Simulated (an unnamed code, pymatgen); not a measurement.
# Powder pattern of Cu2Rh2Au

Space group P-3m1 (no. 164), a = 4.1777 Å, c = 5.1009 Å.

| site | atom | x | y | z |
| --- | --- | --- | --- | --- |
| 1a | Au | 0 | 0 | 0 |
| 2d | Rh | 1/3 | 2/3 | 0.6299 |
| 2d | Cu | 1/3 | 2/3 | 0.1469 |

The structure is made up (other elements in a known structure type) and was relaxed with DFT (PBE) in that symmetry; it need not be stable.

Predict the lines for neutrons of λ = 1.494 Å, 0° to 75° (lines of intensity 1 or more), with no thermal factor.

```tsv
2θ (°)	d (Å)	I	hkl
16.842	5.1009	11.8	001
23.831	3.6180	8.1	100
29.326	2.9510	18.2	011
41.907	2.0888	96.3	110
41.998	2.0846	100.0	012
45.466	1.9330	10.9	111
48.779	1.8090	2.2	200
51.970	1.7050	6.5	201
58.082	1.5388	10.0	103
60.830	1.4755	54.2	202
66.222	1.3675	2.7	210
68.881	1.3208	8.6	121
71.716	1.2752	3.4	004
74.161	1.2389	7.1	023
```

The strongest lines are 012 at 42.00°, 110 at 41.91° and 202 at 60.83°. These are simulated lines (pymatgen; kinematic powder neutron diffraction, constant wavelength, bound coherent scattering lengths of natural elements, Lorentz factor 1/(sin² θ cos θ), nuclear scattering alone). In this Laue class inequivalent planes fall at the same angle; a line is named by one strong member, which may differ between radiations.

Run times and hardware (Cu2Rh2Au), all on 4 threads of Intel Xeon Platinum 8488C (Sapphire Rapids), shared host:

| program | run | level | atoms | k-mesh | cutoff | wall time |
| --- | --- | --- | --- | --- | --- | --- |
| pymatgen | neutron powder pattern | – | – | – | – | 1.4 s |
| unnamed code | cell relaxation | PBE, spin-polarised | 5 | 8×8×6 | 420 eV | 82 s |

[Logs are printed without paths, hosts, clocks, repeated set-up lines and the standing remarks that a program may print on its own settings, such as how far it seeks lower states.]

[A formula made up here can match a known compound.]
